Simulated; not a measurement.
H6PbCNCl3 (CH3NH3PbCl3), computed twice by G0W0.

The structure was built from a prototype and need not be the compound's stable phase.

```cif
data_structure
_symmetry_space_group_name_H-M 'P 1'
_symmetry_Int_Tables_number 1
_cell_length_a 5.5821
_cell_length_b 5.7107
_cell_length_c 5.5238
_cell_angle_alpha 90.226
_cell_angle_beta 89.809
_cell_angle_gamma 89.296
_cell_volume 176.07
loop_
_atom_site_label
_atom_site_type_symbol
_atom_site_fract_x
_atom_site_fract_y
_atom_site_fract_z
_atom_site_occupancy
C1 C 0.89975 0.95176 0.99907 1
N2 N 0.13809 0.06035 0.00102 1
H3 H 0.92346 0.76079 0.99465 1
H4 H 0.23720 0.01387 0.84682 1
H5 H 0.80245 0.00981 0.83720 1
H6 H 0.13043 0.24220 0.00440 1
H7 H 0.80197 0.00414 0.16377 1
H8 H 0.23638 0.01003 0.15329 1
Pb9 Pb 0.48373 0.49288 0.49977 1
Cl10 Cl 0.41798 0.54405 0.99965 1
Cl11 Cl 0.43766 0.98739 0.50089 1
Cl12 Cl 0.98038 0.42189 0.49915 1
```

The structure was relaxed with PBEsol-D3(BJ). The runs that relaxed it are not among those shown. Spin-orbit coupling is left out unless a run names it. PAW set soft_2, made with PBE.

The first (start PBEsol, 4×4×4 mesh, 734 empty bands, screening to 150 eV; 1 × NVIDIA H100 80GB HBM3 (shared by 6 runs) with 3 threads of AMD EPYC 7R13 (Zen 3), shared host) gave, on its mesh: starting gap 2.44 eV, G0W0 gap 3.85 eV, RPA ε∞ (mean) 3.99, 2.9 min.

The second gave: starting gap 2.44 eV, G0W0 gap 3.66 eV, RPA ε∞ (mean) 4.02, 54 s.

Q: What was changed in the input? Choose among start, files, mesh, bands and cutoff, frequency model or another key.

Changed: empty bands from 734 to 185 and screening cutoff (eV) from 150.0 to 60. The starting gap stayed, which rules out the functional and points to the GW step. Other changes could give like numbers; this is the one that was made.

Limits: not at the basis limit; no spin-orbit coupling.

[Paths, hosts, dates, memory and timing lines, banners, echoed tables and standing remarks are left out of the program output.]

[Logs are printed without paths, hosts, clocks, repeated set-up lines and the standing remarks that a program may print on its own settings, such as how far it seeks lower states.]

[Runs of the session that timed out or met a known fault of the program may be left out.]

[Cells called generated may have been cut or substituted from an entry of the Crystallography Open Database or the Materials Project.]

[Hosts, paths, dates, database ids (printed as entryN), source tags and the programs' standing remarks are cut or masked in the printed files.]
